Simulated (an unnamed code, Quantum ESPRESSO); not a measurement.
# Band offsets of the BP/GaN(110) superlattice, 5 + 5 layers, a = 4.459 Å, part 4 of 7

Aim: valence and conduction offsets of the BP/GaN(110) superlattice, 5 + 5 layers, a = 4.459 Å from the line-up of mean potentials.

Quantum ESPRESSO 7.5; plane-wave DFT, LDA, GBRV ultrasoft pseudopotentials; cross-check by the unnamed code with PAW datasets.

So far. Step 3 (SCF with pw.x of bulk BP): The run needed 9 iterations to bring the estimated error under 1e-07 Ry. Step 6 (Macroscopic average of bulk BP): In a crystal the running mean should be flat; that of average.x keeps a ripple of 0.27 eV. The line-up therefore uses an exact Fourier window on the same potential.

## (8) Bands along a path of bulk GaN

File b.bands.in:

```
&control
  prefix = 'b.bands'
  outdir = './out'
  pseudo_dir = './pseudo'
  calculation = 'bands'
/
&system
  ibrav = 0
  nat = 4
  ntyp = 2
  ecutwfc = 40
  ecutrho = 200
  occupations = 'smearing'
  smearing = 'fd'
  degauss = 0.002
  nbnd = 32
/
&electrons
  conv_thr = 1e-07
  mixing_beta = 0.5
  electron_maxstep = 120
/
ATOMIC_SPECIES
  Ga  69.7230  ga_lda_v1.4.uspp.F.UPF
  N   14.0070  n_lda_v1.2.uspp.F.UPF
CELL_PARAMETERS angstrom
  4.45900000000000 0.00000000000000 0.00000000000000
  0.00000000000000 3.15298913731081 0.00000000000000
  0.00000000000000 0.00000000000000 3.15298913731081
ATOMIC_POSITIONS crystal
  Ga  0.000000000000 0.000000000000 0.000000000000
  N   0.250000000000 0.500000000000 0.000000000000
  Ga  0.500000000000 0.500000000000 0.500000000000
  N   0.750000000000 0.000000000000 0.500000000000
K_POINTS crystal_b
6
  0.0000000000 0.0000000000 0.0000000000 20
  1.0000000000 0.0000000000 0.0000000000 1
  0.0000000000 0.0000000000 0.0000000000 20
  0.5000000000 0.0000000000 0.5000000000 1
  0.0000000000 0.0000000000 0.0000000000 20
  0.0000000000 0.5000000000 0.5000000000 1
```

Started as:

```
$ cp -r out/b.save out/b.bands.save
$ cp out/b.xml out/b.bands.xml
$ OMP_NUM_THREADS=1 mpirun -n 2 pw.x -nk 2 -in b.bands.in > b.bands.out
```

Log:

```text
[banner, memory and clock lines left out]
Program PWSCF v.7.5 starts

          URL

     Atomic positions and unit cell read from directory:
     ./out/b.bands.save/

     Found identity + ( -0.5000 -0.5000 -0.5000) symmetry
     This is a supercell, fractional translations are disabled
     Message from routine setup:
     using ibrav=0 with symmetry is DISCOURAGED, use correct ibrav instead

     G-vector sticks info

     bravais-lattice index     =            0
     lattice parameter (alat)  =       8.4263  a.u.
     unit-cell volume          =     299.1431 (a.u.)^3
     number of atoms/cell      =            4
     number of atomic types    =            2
     number of electrons       =        48.00
     number of Kohn-Sham states=           32
     kinetic-energy cutoff     =      40.0000  Ry
     charge density cutoff     =     200.0000  Ry
     Exchange-correlation= SLA  PZ   NOGX NOGC
                           (   1   1   0   0   0   0   0)

     celldm(1)=   8.426289  celldm(2)=   0.000000  celldm(3)=   0.000000
     celldm(4)=   0.000000  celldm(5)=   0.000000  celldm(6)=   0.000000

     crystal axes: (cart. coord. in units of alat)
               a(1) = (   1.000000   0.000000   0.000000 )
               a(2) = (   0.000000   0.707107   0.000000 )
               a(3) = (   0.000000   0.000000   0.707107 )

     reciprocal axes: (cart. coord. in units 2 pi/alat)
               b(1) = (  1.000000  0.000000  0.000000 )
               b(2) = (  0.000000  1.414214  0.000000 )
               b(3) = (  0.000000  0.000000  1.414214 )

     PseudoPot. # 1 for Ga read from file:
     ./pseudo/ga_lda_v1.4.uspp.F.UPF
     Pseudo is Ultrasoft + core correction, Zval = 19.0
     Generated by new atomic code, or converted to UPF format
     Using radial grid of  871 points,  6 beta functions with:
                l(1) =   0
                l(2) =   0
                l(3) =   1
                l(4) =   1
                l(5) =   2
                l(6) =   2
     Q(r) pseudized with  8 coefficients,  rinner =    1.250   1.250   1.250
                                                       1.250   1.250

     PseudoPot. # 2 for N  read from file:
     ./pseudo/n_lda_v1.2.uspp.F.UPF
     Pseudo is Ultrasoft + core correction, Zval =  5.0
     Generated by new atomic code, or converted to UPF format
     Using radial grid of  729 points,  4 beta functions with:
                l(1) =   0
                l(2) =   0
                l(3) =   1
                l(4) =   1
     Q(r) pseudized with  8 coefficients,  rinner =    0.900   0.900   0.900

     atomic species   valence    mass     pseudopotential
     Ga               19.00    69.72300     Ga( 1.00)
     N                 5.00    14.00700     N ( 1.00)

      8 Sym. Ops. (no inversion) found

   Cartesian axes

     site n.     atom                  positions (alat units)
         1        Ga     tau(   1) = (   0.0000000   0.0000000   0.0000000  )
         2        N      tau(   2) = (   0.2500000   0.3535534   0.0000000  )
         3        Ga     tau(   3) = (   0.5000000   0.3535534   0.3535534  )
         4        N      tau(   4) = (   0.7500000   0.0000000   0.3535534  )

     number of k points=    63  Fermi-Dirac smearing, width (Ry)=  0.0020
                       cart. coord. in units 2pi/alat
        k(    1) = (   0.0000000   0.0000000   0.0000000), wk =   0.0317460
        k(    2) = (   0.0500000   0.0000000   0.0000000), wk =   0.0317460
        k(    3) = (   0.1000000   0.0000000   0.0000000), wk =   0.0317460
        k(    4) = (   0.1500000   0.0000000   0.0000000), wk =   0.0317460
        k(    5) = (   0.2000000   0.0000000   0.0000000), wk =   0.0317460
        k(    6) = (   0.2500000   0.0000000   0.0000000), wk =   0.0317460
        k(    7) = (   0.3000000   0.0000000   0.0000000), wk =   0.0317460
        k(    8) = (   0.3500000   0.0000000   0.0000000), wk =   0.0317460
        k(    9) = (   0.4000000   0.0000000   0.0000000), wk =   0.0317460
        k(   10) = (   0.4500000   0.0000000   0.0000000), wk =   0.0317460
        k(   11) = (   0.5000000   0.0000000   0.0000000), wk =   0.0317460
        k(   12) = (   0.5500000   0.0000000   0.0000000), wk =   0.0317460
        k(   13) = (   0.6000000   0.0000000   0.0000000), wk =   0.0317460
        k(   14) = (   0.6500000   0.0000000   0.0000000), wk =   0.0317460
        k(   15) = (   0.7000000   0.0000000   0.0000000), wk =   0.0317460
        k(   16) = (   0.7500000   0.0000000   0.0000000), wk =   0.0317460
        k(   17) = (   0.8000000   0.0000000   0.0000000), wk =   0.0317460
        k(   18) = (   0.8500000   0.0000000   0.0000000), wk =   0.0317460
        k(   19) = (   0.9000000   0.0000000   0.0000000), wk =   0.0317460
        k(   20) = (   0.9500000   0.0000000   0.0000000), wk =   0.0317460
        k(   21) = (   1.0000000   0.0000000   0.0000000), wk =   0.0317460
        k(   22) = (   0.0000000   0.0000000   0.0000000), wk =   0.0317460
        k(   23) = (   0.0250000   0.0000000   0.0353553), wk =   0.0317460
        k(   24) = (   0.0500000   0.0000000   0.0707107), wk =   0.0317460
        k(   25) = (   0.0750000   0.0000000   0.1060660), wk =   0.0317460
        k(   26) = (   0.1000000   0.0000000   0.1414214), wk =   0.0317460
        k(   27) = (   0.1250000   0.0000000   0.1767767), wk =   0.0317460
        k(   28) = (   0.1500000   0.0000000   0.2121320), wk =   0.0317460
        k(   29) = (   0.1750000   0.0000000   0.2474874), wk =   0.0317460
        k(   30) = (   0.2000000   0.0000000   0.2828427), wk =   0.0317460
        k(   31) = (   0.2250000   0.0000000   0.3181981), wk =   0.0317460
        k(   32) = (   0.2500000   0.0000000   0.3535534), wk =   0.0317460
        k(   33) = (   0.2750000   0.0000000   0.3889087), wk =   0.0317460
        k(   34) = (   0.3000000   0.0000000   0.4242641), wk =   0.0317460
        k(   35) = (   0.3250000   0.0000000   0.4596194), wk =   0.0317460
        k(   36) = (   0.3500000   0.0000000   0.4949747), wk =   0.0317460
        k(   37) = (   0.3750000   0.0000000   0.5303301), wk =   0.0317460
        k(   38) = (   0.4000000   0.0000000   0.5656854), wk =   0.0317460
        k(   39) = (   0.4250000   0.0000000   0.6010408), wk =   0.0317460
        k(   40) = (   0.4500000   0.0000000   0.6363961), wk =   0.0317460
        k(   41) = (   0.4750000   0.0000000   0.6717514), wk =   0.0317460
        k(   42) = (   0.5000000   0.0000000   0.7071068), wk =   0.0317460
        k(   43) = (   0.0000000   0.0000000   0.0000000), wk =   0.0317460
        k(   44) = (   0.0000000   0.0353553   0.0353553), wk =   0.0317460
        k(   45) = (   0.0000000   0.0707107   0.0707107), wk =   0.0317460
[...]
15.7543  15.7992  19.7085  19.7555  21.3775  21.3828  21.3828  21.3989

          k = 0.5000 0.0000 0.7071 (  1256 PWs)   bands (ev):

   -81.3049 -81.3049 -81.3022 -81.3022 -81.3022 -81.3021  -4.0952  -4.0952
    -2.4363  -2.4363  -2.4362  -2.4362  -2.1246  -2.1246  -2.1245  -2.1245
    -0.8161  -0.8161   3.6638   3.6638   9.9835   9.9835   9.9835   9.9835
    15.7560  15.7560  19.7597  19.7597  21.3747  21.3747  21.3747  21.3748

          k = 0.0000 0.0000 0.0000 (  1245 PWs)   bands (ev):

   -81.3048 -81.3030 -81.3030 -81.3017 -81.3017 -81.3017  -5.0887  -3.9123
    -2.5333  -2.5333  -2.5333  -2.4482  -2.1962  -2.1962  -2.1757  -2.1757
    -2.0909  -0.3453   4.6505   8.1560   8.1560  11.0068  11.0068  11.0068
    12.9542  14.2748  17.6537  21.3246  21.3246  21.3246  22.7306  25.1058

          k = 0.0000 0.0354 0.0354 (  1261 PWs)   bands (ev):

   -81.3048 -81.3030 -81.3030 -81.3021 -81.3021 -81.3020  -5.0783  -3.9122
    -2.5315  -2.5315  -2.5315  -2.4466  -2.2001  -2.1960  -2.1767  -2.1753
    -2.0919  -0.3371   4.6586   8.1266   8.1316  10.9074  10.9845  10.9846
    13.0561  14.3337  17.6949  21.2616  21.3467  21.3467  22.7191  25.0218

          k = 0.0000 0.0707 0.0707 (  1267 PWs)   bands (ev):

   -81.3048 -81.3033 -81.3032 -81.3021 -81.3021 -81.3021  -5.0474  -3.9119
    -2.5261  -2.5261  -2.5259  -2.4420  -2.2116  -2.1956  -2.1792  -2.1738
    -2.0951  -0.3133   4.6824   8.0432   8.0610  10.6553  10.9190  10.9190
    13.3148  14.5053  17.8150  21.0824  21.4123  21.4124  22.6850  24.7803

          k = 0.0000 0.1061 0.1061 (  1273 PWs)   bands (ev):

   -81.3049 -81.3036 -81.3033 -81.3022 -81.3021 -81.3021  -4.9970  -3.9114
    -2.5172  -2.5171  -2.5160  -2.4346  -2.2289  -2.1949  -2.1830  -2.1712
    -2.1004  -0.2765   4.7210   7.9187   7.9511  10.3226  10.8133  10.8133
    13.6552  14.7755  18.0043  20.8107  21.5191  21.5191  22.6291  24.4080

          k = 0.0000 0.1414 0.1414 (  1265 PWs)   bands (ev):

   -81.3047 -81.3033 -81.3032 -81.3023 -81.3022 -81.3021  -4.9284  -3.9107
    -2.5049  -2.5048  -2.5010  -2.4249  -2.2500  -2.1937  -2.1875  -2.1678
    -2.1074  -0.2303   4.7727   7.7696   7.8123   9.9525  10.6723  10.6723
    14.0291  15.1247  18.2477  20.4751  21.6635  21.6636  22.5530  23.9399

          k = 0.0000 0.1768 0.1768 (  1271 PWs)   bands (ev):

   -81.3046 -81.3035 -81.3033 -81.3025 -81.3023 -81.3023  -4.8441  -3.9100
    -2.4894  -2.4894  -2.4798  -2.4138  -2.2726  -2.1920  -2.1915  -2.1634
    -2.1161  -0.1795   4.8346   7.6128   7.6570   9.5653  10.5019  10.5019
    14.4084  15.5303  18.5260  20.1020  21.8413  21.8413  22.4598  23.4128

          k = 0.0000 0.2121 0.2121 (  1271 PWs)   bands (ev):

   -81.3045 -81.3036 -81.3033 -81.3026 -81.3024 -81.3023  -4.7471  -3.9092
    -2.4711  -2.4710  -2.4522  -2.4022  -2.2944  -2.1926  -2.1896  -2.1584
    -2.1260  -0.1290   4.9024   7.4636   7.4989   9.1706  10.3087  10.3087
    14.7725  15.9669  18.8164  19.7143  22.0479  22.0479  22.3542  22.8636

          k = 0.0000 0.2475 0.2475 (  1283 PWs)   bands (ev):

   -81.3044 -81.3036 -81.3035 -81.3029 -81.3028 -81.3028  -4.6413  -3.9085
    -2.4502  -2.4502  -2.4197  -2.3912  -2.3135  -2.1861  -2.1855  -2.1528
    -2.1367  -0.0835   4.9700   7.3345   7.3524   8.7726  10.0992  10.0993
    15.1013  16.4031  19.0931  19.3321  22.2444  22.2788  22.2788  22.3323

          k = 0.0000 0.2828 0.2828 (  1287 PWs)   bands (ev):

   -81.3044 -81.3039 -81.3035 -81.3030 -81.3029 -81.3028  -4.5312  -3.9079
    -2.4271  -2.4271  -2.3889  -2.3822  -2.3282  -2.1815  -2.1599  -2.1476
    -2.1466  -0.0474   5.0289   7.2322   7.2353   8.3736   9.8801   9.8801
    15.3722  16.7948  18.9760  19.3266  21.8687  22.1436  22.5295  22.5296

          k = 0.0000 0.3182 0.3182 (  1289 PWs)   bands (ev):

   -81.3044 -81.3041 -81.3034 -81.3032 -81.3029 -81.3029  -4.4221  -3.9076
    -2.4023  -2.4023  -2.3761  -2.3694  -2.3375  -2.1753  -2.1579  -2.1401
    -2.1019  -0.0242   5.0699   7.1526   7.1728   7.9745   9.6572   9.6573
    15.5592  17.0798  18.6671  19.4855  21.5391  22.0702  22.7958  22.7958

          k = 0.0000 0.3536 0.3536 (  1280 PWs)   bands (ev):

   -81.3043 -81.3042 -81.3034 -81.3031 -81.3028 -81.3028  -4.3188  -3.9075
    -2.3763  -2.3763  -2.3739  -2.3642  -2.3406  -2.1686  -2.1661  -2.1335
    -2.0046  -0.0163   5.0847   7.1247   7.1516   7.5761   9.4362   9.4362
    15.6387  17.1865  18.4235  19.5423  21.4173  22.0428  22.5604  23.0731

          k = 0.0000 0.3889 0.3889 (  1284 PWs)   bands (ev):

   -81.3043 -81.3041 -81.3035 -81.3034 -81.3029 -81.3028  -4.2258  -3.9076
    -2.3761  -2.3690  -2.3498  -2.3498  -2.3375  -2.1753  -2.1579  -2.1268
    -1.8703  -0.0242   5.0699   7.1526   7.1729   7.1794   9.2218   9.2218
    15.6031  17.0798  18.2495  19.4855  21.5391  22.0702  22.3002  23.3567

          k = 0.0000 0.4243 0.4243 (  1282 PWs)   bands (ev):

   -81.3044 -81.3039 -81.3037 -81.3035 -81.3029 -81.3029  -4.1456  -3.9079
    -2.3822  -2.3788  -2.3282  -2.3233  -2.3233  -2.1815  -2.1476  -2.1203
    -1.7036  -0.0474   5.0290   6.7863   7.2322   7.2353   9.0185   9.0185
    15.4706  16.7948  18.1290  19.3266  21.8687  22.1437  22.1593  23.6415

          k = 0.0000 0.4596 0.4596 (  1282 PWs)   bands (ev):

   -81.3043 -81.3041 -81.3036 -81.3035 -81.3030 -81.3030  -4.0796  -3.9085
    -2.3912  -2.3911  -2.3135  -2.2977  -2.2977  -2.1861  -2.1367  -2.1142
    -1.5100  -0.0835   4.9700   6.3999   7.3345   7.3523   8.8301   8.8302
    15.2768  16.4031  18.0369  19.0931  22.1243  22.2445  22.3323  23.9216

          k = 0.0000 0.4950 0.4950 (  1282 PWs)   bands (ev):

   -81.3045 -81.3043 -81.3036 -81.3033 -81.3031 -81.3030  -4.0272  -3.9092
    -2.4038  -2.4022  -2.2944  -2.2736  -2.2735  -2.1896  -2.1260  -2.1085
    -1.2971  -0.1290   4.9025   6.0253   7.4636   7.4988   8.6600   8.6601
    15.0582  15.9669  17.9547  18.8164  22.1721  22.3542  22.8636  24.1903

          k = 0.0000 0.5303 0.5303 (  1274 PWs)   bands (ev):

   -81.3046 -81.3043 -81.3035 -81.3033 -81.3029 -81.3029  -3.9870  -3.9100
    -2.4160  -2.4138  -2.2726  -2.2516  -2.2516  -2.1920  -2.1161  -2.1034
    -1.0746  -0.1795   4.8347   5.6700   7.6128   7.6569   8.5112   8.5113
    14.8428  15.5303  17.8765  18.5260  22.2741  22.4598  23.4128  24.4401

          k = 0.0000 0.5657 0.5657 (  1280 PWs)   bands (ev):

   -81.3049 -81.3046 -81.3034 -81.3032 -81.3030 -81.3030  -3.9574  -3.9107
    -2.4269  -2.4249  -2.2500  -2.2326  -2.2326  -2.1937  -2.1074  -2.0990
    -0.8554  -0.2303   4.7728   5.3445   7.7696   7.8122   8.3861   8.3861
    14.6492  15.1247  17.8039  18.2477  22.4017  22.5531  23.9399  24.6622

          k = 0.0000 0.6010 0.6010 (  1292 PWs)   bands (ev):

   -81.3052 -81.3048 -81.3036 -81.3034 -81.3030 -81.3030  -3.9365  -3.9114
    -2.4360  -2.4345  -2.2289  -2.2171  -2.2171  -2.1949  -2.1004  -2.0955
    -0.6549  -0.2765   4.7210   5.0629   7.9187   7.9510   8.2866   8.2866
    14.4897  14.7755  17.7416  18.0043  22.5292  22.6291  24.4079  24.8478

          k = 0.0000 0.6364 0.6364 (  1278 PWs)   bands (ev):

   -81.3048 -81.3048 -81.3033 -81.3032 -81.3030 -81.3030  -3.9227  -3.9119
    -2.4426  -2.4419  -2.2116  -2.2056  -2.2056  -2.1956  -2.0952  -2.0930
    -0.4914  -0.3133   4.6824   4.8421   8.0433   8.0609   8.2144   8.2145
    14.3716  14.5054  17.6938  17.8150  22.6358  22.6850  24.7803  24.9883

          k = 0.0000 0.6718 0.6718 (  1272 PWs)   bands (ev):

   -81.3048 -81.3048 -81.3031 -81.3030 -81.3030 -81.3030  -3.9149  -3.9122
    -2.4468  -2.4466  -2.2001  -2.1985  -2.1985  -2.1960  -2.0920  -2.0914
    -0.3833  -0.3371   4.6586   4.6999   8.1266   8.1316   8.1706   8.1707
    14.2992  14.3337  17.6639  17.6949  22.7061  22.7191  25.0218  25.0759

          k = 0.0000 0.7071 0.7071 (  1272 PWs)   bands (ev):

   -81.3048 -81.3048 -81.3031 -81.3030 -81.3030 -81.3030  -3.9123  -3.9123
    -2.4482  -2.4482  -2.1962  -2.1962  -2.1962  -2.1961  -2.0909  -2.0909
    -0.3453  -0.3453   4.6506   4.6506   8.1560   8.1560   8.1560   8.1560
    14.2748  14.2748  17.6537  17.6537  22.7306  22.7306  25.1057  25.1057

     XML data file, pseudopotentials, collected wavefunctions

```

Read from the output:

```
valence top, on the run's zero       : 11.01 eV
conduction bottom, on the run's zero : 12.95 eV
gap by band count                    : 1.947 eV
```

Band numbers count within the set of bands kept for display; the cell holds two formula units, so the X point along 001 folds onto the zone centre. Electronic bands along the path, in eV, zero at the Fermi level, which the smearing puts inside the gap; v1 is the highest filled band, c1 the lowest empty one:

```tsv
point	v4	v3	v2	v1	c1	c2	c3	c4
L	-1.89	-1.89	-1.89	-1.89	3.89	3.89	7.89	7.89
halfway	-4.12	-2.88	-1.41	-1.41	3.35	4.50	6.89	7.93
Γ	-3.71	-0.86	-0.86	-0.86	1.09	2.41	5.79	9.46
halfway	-4.72	-4.29	-2.43	-2.43	3.77	5.32	6.55	7.67
X	-3.71	-3.71	-3.71	-3.71	2.41	2.41	5.79	5.79
```

The electronic bands as a text plot (rows in eV, shown from -8.2 to 5.8 only):

```
    5.5 |                         ++            ++++            +
    4.9 |      ++++++                         ++    ++
    4.3 |  ++++      +++                   +++        +++
    3.7 |++++++++++++   +++               +   ++++++++   +
    3.2 |            ++++  +++         +++ +++        +++++++
    2.6 |                +++  +++++++++   +               +++++++
    2.0 |                   ++         +++
    1.4 |                     ++++  +++
    0.8 |                         ++
    0.2 |
   -0.3 |
   -0.9 |                *****************
   -1.5 |      **********     **     ***  ****
   -2.1 |********            *          ***   ***
   -2.7 |     ** ******    **              **    *****
   -3.3 |       ***    ******                ***      ******
   -3.8 |          **** *    *************      *         *******
   -4.4 |              ******             ****************
   -5.0 |           ***                         ******
   -5.6 |          *                                  ***
   -6.2 |        **                                      *
   -6.7 |       *    *********            *********************
   -7.3 |     ** ****         ************                *******
   -7.9 |********
         L                        Γ                             X
```

## (9) Electrostatic potential of bulk GaN

File b.pot.in:

```
&inputpp
  prefix = 'b'
  outdir = './out'
  filplot = 'b.pot.dat'
  plot_num = 11
/
```

Started as:

```
$ OMP_NUM_THREADS=1 mpirun -n 2 pp.x -in b.pot.in > b.pot.out
```

## (10) Planar and running averages of bulk GaN

File b.avg.in:

```
1
b.pot.dat
1.0
40
3
5.9582859434
```

Started as:

```
$ OMP_NUM_THREADS=1 average.x < b.avg.in > b.avg.out
```

Numbers from this step:

```
average.x's running mean over the crystal, on the run's own zero                  : 4.948 eV
mean potential by an exact Fourier window over the crystal, on the run's own zero : 4.948 eV
```

In a crystal the running mean should be flat; that of average.x keeps a ripple of 0.25 eV. The line-up therefore uses an exact Fourier window on the same potential.

[end of part 4 of 7]

[Logs are printed without paths, hosts, clocks, repeated set-up lines and the standing remarks that a program may print on its own settings, such as how far it seeks lower states.]

[Hosts, paths, dates, database ids (printed as entryN), source tags and the programs' standing remarks are cut or masked in the printed files.]

[Maps of the electrostatic potential energy from the unnamed code leave out the sawtooth potential of an applied field or a dipole correction, so their vacuum need not be flat; planar profiles and work functions include it.]
